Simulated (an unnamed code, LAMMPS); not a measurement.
# Amorphous Hg30S30 (60 atoms): a short ab initio trajectory, part 3 of 3

Aim: follow amorphous Hg30S30 (60 atoms) for a short time with forces from DFT, then look at structure and electrons in the last frame.

unnamed code; Kohn-Sham DFT, PBE, PAW (set soft_2, large core), plane waves.

The cell: 30 Hg and 30 S. The quench rate of 5 K/ps is orders of magnitude faster than experiment. The network of bonds at the start is that of the classical potential that made the cell. The Brillouin zone is sampled at Γ only, in a cell whose shortest periodic width is 12 Å. The levels lack spin–orbit coupling.

So far. Step 4 (Dynamics started at 300 K): Over the second half of 284 fs the temperature averages 467 K with swings of 37 K r.m.s. The conserved energy stays within 0.47 meV/atom, peak to peak. From first frame to last S has the largest mean square displacement, 0.49 Å² at the end; the farthest move is 2.08 Å. The mean temperature of 467 K lies well off the 300 K of the input, so the thermostat hasn't yet brought the run to equilibrium.

### 6. Single point at the last frame

The last frame is solved once more, with the analyses that the dynamics left out.

File input.yaml:

```yaml
crystal:
  lattice:
    - [11.6394, 0.0, 0.0]
    - [0.0, 11.6394, 0.0]
    - [0.0, 0.0, 11.6394]
  atoms:
    - { symbol: Hg, position: [0.72298, 0.95253, 0.53549] }
    - { symbol: Hg, position: [0.94516, 0.32808, 0.42579] }
    - { symbol: Hg, position: [0.7796, 0.50865, 0.71155] }
    - { symbol: Hg, position: [0.9569, 0.61721, 0.91631] }
    - { symbol: Hg, position: [0.4804, 0.9671, 0.19833] }
    - { symbol: Hg, position: [0.91581, 0.75377, 0.46548] }
    - { symbol: Hg, position: [0.06203, 6.0e-05, 0.3471] }
    - { symbol: Hg, position: [0.79474, 0.19053, 0.72499] }
    - { symbol: Hg, position: [0.35265, 0.26048, 0.34379] }
    - { symbol: Hg, position: [0.80431, 0.82959, 0.19336] }
    - { symbol: Hg, position: [0.50849, 0.32532, 0.02608] }
    - { symbol: Hg, position: [0.09725, 0.4504, 0.18423] }
    - { symbol: Hg, position: [0.5998, 0.7277, 0.65405] }
    - { symbol: Hg, position: [0.14171, 0.76286, 0.12332] }
    - { symbol: Hg, position: [0.17948, 0.12195, 0.07259] }
    - { symbol: Hg, position: [0.32622, 0.74667, 0.43981] }
    - { symbol: Hg, position: [0.38956, 0.4761, 0.73569] }
    - { symbol: Hg, position: [0.00275, 0.97028, 0.87705] }
    - { symbol: Hg, position: [0.62089, 0.01965, 0.8923] }
    - { symbol: Hg, position: [0.09459, 0.33606, 0.74921] }
    - { symbol: Hg, position: [0.59521, 0.6733, 0.97542] }
    - { symbol: Hg, position: [0.405, 0.06495, 0.54614] }
    - { symbol: Hg, position: [0.43257, 0.6218, 0.19688] }
    - { symbol: Hg, position: [0.31065, 0.88932, 0.8557] }
    - { symbol: Hg, position: [0.15363, 0.50512, 0.41408] }
    - { symbol: Hg, position: [0.12971, 0.71548, 0.70354] }
    - { symbol: Hg, position: [0.62044, 0.45332, 0.45342] }
    - { symbol: Hg, position: [0.68091, 0.17196, 0.33735] }
    - { symbol: Hg, position: [0.82931, 0.25735, 0.03217] }
    - { symbol: Hg, position: [0.81037, 0.56404, 0.2192] }
    - { symbol: S, position: [0.47946, 0.93733, 0.72291] }
    - { symbol: S, position: [0.02607, 0.17839, 0.93652] }
    - { symbol: S, position: [0.45974, 0.66014, 0.80735] }
    - { symbol: S, position: [0.61328, 0.5177, 0.11103] }
    - { symbol: S, position: [0.42673, 0.46513, 0.3818] }
    - { symbol: S, position: [0.99977, 0.21496, 0.60394] }
    - { symbol: S, position: [0.82494, 0.50955, 0.43149] }
    - { symbol: S, position: [0.70364, 0.75217, 0.48605] }
    - { symbol: S, position: [0.84829, 0.97024, 0.34538] }
    - { symbol: S, position: [0.50701, 0.17427, 0.19673] }
    - { symbol: S, position: [0.8085, 0.96337, 0.73986] }
    - { symbol: S, position: [0.84691, 0.23146, 0.24335] }
    - { symbol: S, position: [0.15445, 0.51872, 0.82367] }
    - { symbol: S, position: [0.2887, 0.9233, 0.06407] }
    - { symbol: S, position: [0.59459, 0.12831, 0.53705] }
    - { symbol: S, position: [0.31, 0.31959, 0.97983] }
    - { symbol: S, position: [0.15863, 0.18476, 0.29107] }
    - { symbol: S, position: [0.92479, 0.45706, 0.05644] }
    - { symbol: S, position: [0.15611, 0.93177, 0.69258] }
    - { symbol: S, position: [0.09643, 0.78142, 0.34882] }
    - { symbol: S, position: [0.634, 0.86673, 0.04514] }
    - { symbol: S, position: [0.25837, 0.60042, 0.56495] }
    - { symbol: S, position: [0.25018, 0.58946, 0.0933] }
    - { symbol: S, position: [0.9585, 0.813, 0.02145] }
    - { symbol: S, position: [0.66664, 0.22557, 0.90048] }
    - { symbol: S, position: [0.6326, 0.36781, 0.69261] }
    - { symbol: S, position: [0.21189, 0.99934, 0.53389] }
    - { symbol: S, position: [0.48874, 0.79765, 0.32143] }
    - { symbol: S, position: [0.34687, 0.27568, 0.77242] }
    - { symbol: S, position: [0.9027, 0.68284, 0.71657] }
kpoints:
  mp_grid: { grid: [1, 1, 1] }
hamiltonian:
  xc: pbe
  pseudopotentials: { kind: paw, core: large }
scf:
  occupations: { method: gaussian, width: 0.025 }
output:
  forces: true
  stress: true
  populations: true
  dos:
    method: { smearing: { sigma: 0.1 } }
    de: 0.1
    projected: { site_lists: { Hg: [Hg], S: [S] } }
  eigenvalues: true
  write_density: true
  write_potential: true
  volumetric_format: npy
```

The run is started by

```console
$ dft run input.yaml --threads 4 --pin off --max-ram 8192MiB --backend cpu --events-out ev --progress --plain --runs-dir out
```

Numbers of over 12 decimals in the logs are rounded to 6 here.

Output:

```text
[...]
Crystal: 60 atoms, lattice volume = 1576.855 Å³
Basis set: ecut = 420 eV, 31031 PW (Γ), exchange–correlation on 160×160×160 points (8 copies of the dense FFT grid, shifted against one another)
Bands: 330, of which v1, the nominal top of the filled ones, is band 270 counted from 1 (269 counted from 0)
Symmetry: 1 space group operations
[...]
k-points: 1
[...]
SCF iter   1: F=—  HF=-357327.640090 eV  |F-HF|=—  |Δ(HF+E_count)|=         —  Δρ=2.66e-2  dr2=1.96e1  ethr=3.10e-3  ⟨swp⟩=7.0  Hψ=1381  notcnv=0  defer=11
[...]
SCF iter  12: F=-357322.855821 eV  HF=-357322.855821 eV  |F-HF|=2.79e-9  |Δ(HF+E_count)|=   1.79e-7  Δρ=1.11e-6  dr2=4.45e-8  ethr=1.85e-11  ⟨swp⟩=16.0  Hψ=2753  notcnv=0
SCF 1 converged in 12 iterations: F = -357322.855821 eV  dr2 = 4.45e-8
[...]
SCF converged after 12 iterations
Free energy (F): -357322.855821 eV
[...]
Internal energy: -357322.855821 eV  (E = F + TS)
E sigma→0 (E₀):  -357322.855821 eV
Fermi energy:    6.621504 eV
[...]
--- Forces (eV/Å), atoms counted from 1 ---
  atom   1  Hg     0.01159811     0.97628831     0.42632500
  atom   2  Hg     0.16470815    -0.24726569     0.15277961
  atom   3  Hg     0.21806671     0.42397378    -0.25772060
  atom   4  Hg     0.20557630    -0.32503299     0.01171048
  atom   5  Hg    -0.18454735     0.09237626    -0.23271782
  atom   6  Hg     0.46850756    -0.28132436    -0.24938708
  atom   7  Hg     0.17259079     0.28115901    -0.25062540
  atom   8  Hg     0.62164468    -0.24645260    -0.98371843
  atom   9  Hg     0.24815720     0.26772644    -0.14619592
  atom  10  Hg    -0.01676912    -0.47293853    -0.24402932
  atom  11  Hg     0.75918305     0.41536101     0.08479038
  atom  12  Hg     0.15554227     0.21388505     0.60346929
  atom  13  Hg    -1.13513237    -0.28739304     1.40165099
  atom  14  Hg    -0.29098203     0.25113571    -0.06364368
[...]
atom  59  S     -0.68663779     0.02596224     1.85705651
  atom  60  S     -0.95722245    -0.35092091    -0.04825848
  max |Σ_I F_I| component: 1.09e-5 eV/Å
--- Stress (GPa, compression-positive) ---
        2.057661      -0.107576       0.464460
       -0.107576       1.855086      -0.276581
        0.464460      -0.276581       1.416856
  P = ⅓ Tr σ = 1.7765 GPa (17.765 kbar)
--- Band table (eV) ---
[...]
--- Löwdin populations: 60 sites ---
  site symbol       q [e]
     0     Hg     10.8932
     1     Hg     11.0128
     2     Hg     11.1060
[...]
59      S      6.8605
  spilling = 0.010645 (of n_electrons = 540.000000)
```

The job ended after 25 s (4 threads of Arm Neoverse V1, shared host; peak memory 1.7 GiB; 97 s of CPU time).

Numbers from this run:

| Item | Value |
| --- | --- |
| free energy | -357322.8558 eV |
| free energy per atom | -5955.3809 eV/atom |
| SCF cycles | 12 |
| pressure | 1.777 GPa |
| r.m.s. force component | 0.4678 eV/Å |
| longest force | 2.327 eV/Å |
| Fermi energy | 6.622 eV |
| gap (highest filled to lowest empty level) | 0.6121 eV |
| spilling of the projection | 0.01064 |

Neighbours are counted within 3.15 Å (Hg-S), 2.37 Å (S-S), the cutoffs taken from the dynamics.

Length of the force by element and coordination:

| element | coordination | atoms | mean length of the force (eV/Å) | spread | least | most |
| --- | --- | --- | --- | --- | --- | --- |
| Hg | all | 30 | 0.622 | 0.355 | 0.280 | 1.83 |
| Hg | 1 | 1 | 1.32 | 0 | 1.32 | 1.32 |
| Hg | 2 | 2 | 0.600 | 0.0585 | 0.542 | 0.659 |
| Hg | 3 | 10 | 0.604 | 0.442 | 0.280 | 1.83 |
| Hg | 4 | 15 | 0.605 | 0.292 | 0.306 | 1.19 |
| Hg | 5 | 2 | 0.513 | 0.0876 | 0.425 | 0.601 |
| S | all | 30 | 0.745 | 0.495 | 0.0598 | 2.33 |
| S | 2 | 2 | 2.15 | 0.174 | 1.98 | 2.33 |
| S | 3 | 10 | 0.716 | 0.333 | 0.268 | 1.32 |
| S | 4 | 17 | 0.627 | 0.315 | 0.0598 | 1.30 |
| S | 5 | 1 | 0.223 | 0 | 0.223 | 0.223 |

Löwdin charges by element and coordination (they lack the spilled electrons, 0.096 e an atom on average):

| element | coordination | atoms | mean charge (e) | spread | least | most |
| --- | --- | --- | --- | --- | --- | --- |
| Hg | all | 30 | 0.994 | 0.101 | 0.601 | 1.11 |
| Hg | 1 | 1 | 0.601 | 0 | 0.601 | 0.601 |
| Hg | 2 | 2 | 0.867 | 0.0266 | 0.841 | 0.894 |
| Hg | 3 | 10 | 0.971 | 0.0628 | 0.848 | 1.06 |
| Hg | 4 | 15 | 1.05 | 0.0399 | 0.972 | 1.11 |
| Hg | 5 | 2 | 1.03 | 0.0275 | 1.01 | 1.06 |
| S | all | 30 | -0.802 | 0.161 | -0.992 | -0.380 |
| S | 2 | 2 | -0.451 | 1.0e-4 | -0.451 | -0.451 |
| S | 3 | 10 | -0.769 | 0.14 | -0.890 | -0.380 |
| S | 4 | 17 | -0.855 | 0.123 | -0.992 | -0.405 |
| S | 5 | 1 | -0.934 | 0 | -0.934 | -0.934 |

Density of states as counts of states in windows of 1 eV (from the Fermi level), total and the larger projections:

| from (eV) | to (eV) | total | Hg d | S p | Hg s | S s |
| --- | --- | --- | --- | --- | --- | --- |
| -16 | -15 | 2.0 | 0.0 | 0.2 | 0.1 | 1.7 |
| -15 | -14 | 0.9 | 0.1 | 0.0 | 0.1 | 0.7 |
| -14 | -13 | 19.9 | 1.3 | 0.3 | 2.2 | 16.2 |
| -13 | -12 | 32.6 | 2.4 | 0.4 | 1.8 | 27.9 |
| -12 | -11 | 4.6 | 0.3 | 0.2 | 0.1 | 3.9 |
| -11 | -9 | 0.0 | 0.0 | 0.0 | 0.0 | 0.0 |
| -9 | -8 | 4.7 | 3.2 | 1.2 | 0.2 | 0.1 |
| -8 | -7 | 100.6 | 85.0 | 12.4 | 2.2 | 0.8 |
| -7 | -6 | 192.6 | 180.7 | 7.1 | 2.3 | 2.1 |
| -6 | -5 | 17.2 | 6.4 | 5.3 | 4.7 | 0.7 |
| -5 | -4 | 34.5 | 6.5 | 15.2 | 10.7 | 1.7 |
| -4 | -3 | 27.4 | 3.1 | 18.8 | 3.9 | 1.0 |
| -3 | -2 | 38.2 | 3.5 | 31.3 | 1.5 | 0.5 |
| -2 | -1 | 44.5 | 3.9 | 37.4 | 1.3 | 0.4 |
| -1 | 0 | 20.2 | 1.5 | 16.5 | 1.2 | 0.3 |
| 0 | 1 | 9.5 | 0.3 | 5.2 | 2.8 | 0.4 |
| 1 | 2 | 25.8 | 0.6 | 10.4 | 10.4 | 0.9 |
| 2 | 3 | 27.0 | 0.4 | 9.7 | 9.4 | 0.5 |
| 3 | 4 | 19.5 | 0.1 | 2.2 | 1.8 | 0.1 |
| 4 | 5 | 27.9 | 0.1 | 1.5 | 0.9 | 0.1 |

The levels nearest the highest filled one (over half full), pooled over k-points and spins:

| level less the highest filled one (eV) | occupation |
| --- | --- |
| -0.470 | 2 |
| -0.415 | 2 |
| -0.283 | 2 |
| -0.236 | 2 |
| -0.163 | 2 |
| 0 | 2 |
| 0.612 | 0 |
| 0.681 | 0 |
| 0.815 | 0 |
| 1.07 | 0 |
| 1.28 | 0 |
| 1.38 | 0 |

Valence density in the bc plane at fractional x = 0.142, with atoms of Hg and S within 0.2 Å of it. It is the smooth field of the valence electrons, not physical close to the nuclei.

Values in e/Å³, 13 rows by 16 columns, each cell a mean:
```
0.1 0.2 0.3 0.2 0.1 0.0 0.0 0.1 0.1 0.1 0.0 0.0 0.0 0.0 0.0 0.0
0.1 0.0 0.1 0.1 0.1 0.1 0.1 0.6 0.9 0.5 0.1 0.0 0.0 0.0 0.1 0.1
0.1 0.0 0.0 0.1 0.6 1.5 0.7 0.8 0.8 0.7 0.3 0.6 0.3 0.1 0.2 0.3
0.3 0.0 0.0 0.1 0.8 2.3 0.9 0.3 0.3 0.3 1.4 3.5 1.9 0.5 0.8 0.9
0.3 0.1 0.0 0.1 0.1 0.3 0.1 0.0 0.0 0.1 0.8 2.1 1.0 0.4 0.8 0.8
0.5 0.2 0.0 0.0 0.0 0.0 0.0 0.0 0.1 0.2 0.2 0.1 0.1 0.1 0.2 0.5
0.5 0.2 0.0 0.0 0.0 0.0 0.1 0.8 1.2 0.3 0.1 0.1 0.1 0.1 0.1 0.4
0.3 0.1 0.1 0.1 0.1 0.0 0.3 2.7 3.5 1.0 0.1 0.3 0.6 0.4 0.1 0.3
0.7 0.4 0.8 0.9 0.3 0.1 0.2 0.9 1.2 0.3 0.1 0.5 1.0 0.7 0.2 0.5
0.2 0.3 0.9 0.9 0.4 0.1 0.4 0.8 0.3 0.1 0.1 0.2 0.4 0.2 0.1 0.1
0.1 0.2 0.4 0.3 0.1 0.1 1.5 2.7 0.8 0.1 0.2 1.1 2.0 0.6 0.1 0.0
0.3 1.8 2.2 0.4 0.0 0.1 0.4 0.7 0.3 0.2 0.3 2.2 3.5 1.3 0.1 0.1
0.2 1.6 1.9 0.4 0.1 0.0 0.0 0.0 0.1 0.1 0.1 0.4 0.7 0.2 0.1 0.1
```
Columns run along b (11.6 Å), rows up along c (11.6 Å). Atoms in or near the plane, at fractional coordinates: Hg at (0.76, 0.12), Hg at (0.51, 0.41), Hg at (0.72, 0.70), S at (0.52, 0.82), S at (0.18, 0.29), S at (0.93, 0.69).

Electrostatic potential energy in the bc plane at fractional x = 0.142, with atoms of Hg and S within 0.2 Å of it. With pseudopotentials it is smooth inside the atoms' cores, unlike the true potential.

Ten even steps from '0' (-42 eV) to '9' (11 eV), each cell a mean:
```
999888999999999999999999999999999
999999999999999999999999999999999
999999999999999865689999999999999
999999999988898422258999999999999
999999999743578422258988889999999
999999998400158754688741248987567
799999998511268999998400005873223
799999999866789999998400016872222
899999999999999999999853358986335
889999999999999999999998899999888
679999999999999999999999999999986
679999999999999877899999999999987
889999999999997311489999999999998
899999999999984000058999988999998
788999899999985000068999744689987
578874358999998533689998522489986
788842225999999888999999755689987
999852226999987788999999988999999
999986678999841137999999878899999
999888999999720016899985212589999
987546899999852247999971000179999
973001589999988889999972000289999
973000589999999999999987434799999
987435799999999999999999889999999
```
Columns run along b (11.6 Å; values clipped at the 3rd and 97th percentile), rows up along c (11.6 Å). Atoms in or near the plane, at fractional coordinates: Hg at (0.76, 0.12), Hg at (0.51, 0.41), Hg at (0.72, 0.70), S at (0.52, 0.82), S at (0.18, 0.29), S at (0.93, 0.69).

Mean Löwdin charges: Hg +0.99, S -0.80 e (they miss 1.1 % of the electrons, so they add up to more than the cell's charge). The largest share in the top eV of filled states is S p (86 % of the projected weight), and in the lowest eV of empty states S p (54 % of the projected weight).

Local excerpt of 8 atoms (numbers count through the whole input) about S59, which has 2 bonded neighbours where the commonest count for S is 4; x, y, z are measured from there.

| atom | x | y | z | distance (Å) | bonds | Löwdin charge (e) | Fx | Fy | Fz (eV/Å) |
| --- | --- | --- | --- | --- | --- | --- | --- | --- | --- |
| S59 | 0.00 | 0.00 | 0.00 | 0.00 | 2 | -0.45 | -0.69 | 0.03 | 1.86 |
| Hg17 | 0.50 | 2.33 | -0.43 | 2.42 | 5 | 1.06 | 0.02 | -0.15 | 0.40 |
| S46 | -0.43 | 0.51 | 2.41 | 2.50 | 2 | -0.45 | -0.27 | -0.55 | -2.24 |
| Hg20 | -2.94 | 0.70 | -0.27 | 3.03 | 4 | 1.01 | -0.23 | 0.06 | -0.44 |
| Hg11 | 1.88 | 0.58 | 2.95 | 3.55 | 4 | 1.08 | 0.76 | 0.42 | 0.08 |
| S56 | 3.33 | 1.07 | -0.93 | 3.62 | 4 | -0.77 | 0.68 | 0.69 | -0.87 |
| S43 | -2.24 | 2.83 | 0.60 | 3.66 | 4 | -0.86 | 0.05 | 0.50 | 0.47 |
| Hg22 | 0.68 | -2.45 | -2.63 | 3.66 | 3 | 1.03 | -0.34 | -0.29 | 0.27 |

The column of bonds counts only the pairs Hg-S within 3.15 Å, S-S within 2.37 Å; other neighbours, such as metal atoms beside each other in a compound, aren't counted, and periodic images can show an atom twice.

### 7. Summary of results

```yaml
mean_temperature_second_half: 467.2 K
temperature_swing_second_half: 36.91 K
slope_of_the_conserved_energy_against_time_by_least_squares: -0.3656 meV/atom/ps
free_energy_per_atom: -5955.3809 eV/atom
pressure: 1.777 GPa
r_m_s_force_component: 0.4678 eV/Å
spacing_of_highest_filled_and_lowest_empty_level: 0.6121 eV
wall_time_of_the_3_dft_runs: 23 min
```

Over the second half of 284 fs the temperature averages 467 K with swings of 37 K r.m.s. The conserved energy stays within 0.47 meV/atom, peak to peak. The mean temperature of 467 K lies well off the 300 K of the input, so the thermostat hasn't yet brought the run to equilibrium. The count of bonds goes from 110 in the first frame to 106 in the last, by one set of cutoffs: 12 pairs passed out of them and 8 came within. The run spans 0.28 ps, too short for its means to be equilibrium values. With the cutoffs above, 50 % of Hg atoms have 4 and 57 % of S atoms have 4 bonded neighbours. The highest filled and lowest empty levels differ by 0.612 eV (at Γ alone); a semilocal functional tends to put such gaps too low. In a disordered cell it changes from sample to sample, and tail or defect levels can set it.

What to keep in mind: The network of bonds at the start is that of the classical potential that made the cell; in DFT 12 of its 110 bonded pairs passed out of the cutoffs and 8 came within them. The pressure of 1.8 GPa is that of one thermal frame at a volume set beforehand, without the kinetic term.

[Logs are printed without paths, hosts, clocks, repeated set-up lines and the standing remarks that a program may print on its own settings, such as how far it seeks lower states.]

[Hosts, paths, dates, database ids (printed as entryN), source tags and the programs' standing remarks are cut or masked in the printed files.]
